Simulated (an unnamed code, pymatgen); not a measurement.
# What does RbRu2N2 look like in a diffractometer?

Space group I4/mmm (no. 139), a = 3.6890 Å, c = 12.3149 Å.

| site | atom | x | y | z |
| --- | --- | --- | --- | --- |
| 4d | Ru | 1/2 | 0 | 1/4 |
| 2a | Rb | 0 | 0 | 0 |
| 4e | N | 1/2 | 1/2 | 0.1729 |

A made-up structure: cell and coordinates come from a PBE relaxation of a made-up starting structure.

Q: Which lines appear with Mo Kα (mean) X-rays, λ = 0.71073 Å between 0° and 35°, and how strong are they (lines of intensity 0.1 or more; no thermal factor)?

| 2θ (°) | d (Å) | I | hkl |
| --- | --- | --- | --- |
| 6.617 | 6.1575 | 61.5 | 002 |
| 11.543 | 3.5338 | 18.5 | 101 |
| 13.256 | 3.0787 | 49.7 | 004 |
| 14.883 | 2.7438 | 24.1 | 103 |
| 15.660 | 2.6085 | 6.9 | 110 |
| 17.017 | 2.4019 | 100.0 | 112 |
| 19.941 | 2.0525 | 1.9 | 006 |
| 19.981 | 2.0484 | 4.1 | 105 |
| 20.571 | 1.9902 | 12.8 | 114 |
| 22.217 | 1.8445 | 30.9 | 200 |
| 23.205 | 1.7669 | 9.7 | 202 |
| 25.104 | 1.6352 | 5.0 | 211 |
| 25.454 | 1.6130 | 41.0 | 116 |
| 25.863 | 1.5879 | 2.6 | 107 |
| 25.958 | 1.5823 | 31.9 | 204 |
| 26.694 | 1.5394 | 6.9 | 008 |
| 26.847 | 1.5308 | 8.2 | 213 |
| 30.025 | 1.3719 | 2.5 | 206 |
| 30.052 | 1.3707 | 2.7 | 215 |
| 31.097 | 1.3257 | 4.0 | 118 |
| 31.622 | 1.3042 | 10.3 | 220 |
| 32.162 | 1.2829 | 2.2 | 109 |
| 32.343 | 1.2759 | 3.3 | 222 |
| 33.544 | 1.2315 | 0.6 | 0 0 10 |
| 33.768 | 1.2236 | 1.1 | 301 |
| 34.351 | 1.2034 | 2.2 | 217 |
| 34.424 | 1.2009 | 13.1 | 224 |
| 34.998 | 1.1819 | 11.8 | 208 |

The strongest lines are 112 at 17.02°, 002 at 6.62° and 004 at 13.26°. These are simulated lines (pymatgen; kinematic powder X-ray diffraction, neutral independent atoms without anomalous dispersion, Lorentz-polarisation factor of an unpolarised beam without monochromator).

Intensity goes as |F|² × multiplicity × Lorentz-polarisation factor, with F = Σ f exp(−B s²) × Σ exp 2πi(hx + ky + lz) over the elements, s = sin θ/λ (f in electrons):

| hkl | s (Å⁻¹) | Ru: f·T × phase sum | Rb: f·T × phase sum | N: f·T × phase sum | abs F | m | LP | I |
| --- | --- | --- | --- | --- | --- | --- | --- | --- |
| 112 | 0.208 | 34.54 × (4.00) | 28.92 × (2.00) | 4.44 × (-2.27) | 185.9 | 8 | 88.4 | 100.0 |
| 103 | 0.182 | 35.95 × (0.00) | 30.16 × (2.00) | 4.85 × (3.97) | 79.6 | 8 | 116.3 | 24.1 |
| 116 | 0.310 | 29.73 × (4.00) | 24.87 × (2.00) | 3.11 × (3.89) | 180.8 | 8 | 38.3 | 41.0 |

For 112, |F| is 87 % of what all atoms in phase would give; for 103 it is 36 %.

Predict the lines for neutrons of λ = 2.52 Å, 10° to 120° (lines of intensity 1 or more), with isotropic B of 0.75 Å² (Ru), 0.66 Å² (Rb) and 1.06 Å² (N).

```
 2θ (°)   d (Å)      I  hkl
 23.616  6.1575   54.1  002
 48.317  3.0787    9.6  004
 54.673  2.7438   96.2  103
 57.768  2.6085    9.0  110
 63.282  2.4019   13.4  112
 75.742  2.0525    2.7  006
 75.921  2.0484    2.2  105
 78.559  1.9902   15.6  114
 86.175  1.8445   59.7  200
 90.977  1.7669   21.6  202
102.731  1.6130  100.0  116
105.562  1.5823   14.1  204
110.797  1.5308   81.5  213
```

The strongest lines are 116 at 102.73°, 103 at 54.67° and 213 at 110.80°. Calculated with pymatgen: kinematic powder neutron diffraction, constant wavelength, bound coherent scattering lengths of natural elements, Lorentz factor 1/(sin² θ cos θ), nuclear scattering alone.

Scattering powers: Ru Z = 44, b = 7.03 fm, Rb Z = 37, b = 7.09 fm and N Z = 7, b = 9.36 fm.

Run times and hardware (RbRu2N2), all on 4 threads of Arm Neoverse V1, shared host:

| program | run | level | atoms | k-mesh | cutoff | wall time |
| --- | --- | --- | --- | --- | --- | --- |
| pymatgen | X-ray powder pattern | – | – | – | – | 1.6 s |
| pymatgen | neutron powder pattern | – | – | – | – | 1.6 s |
| unnamed code | cell relaxation | PBE | 5 | 9×9×9 | 420 eV | 24 s |

[Logs are printed without paths, hosts, clocks, repeated set-up lines and the standing remarks that a program may print on its own settings, such as how far it seeks lower states.]

[A formula made up here can match a known compound.]
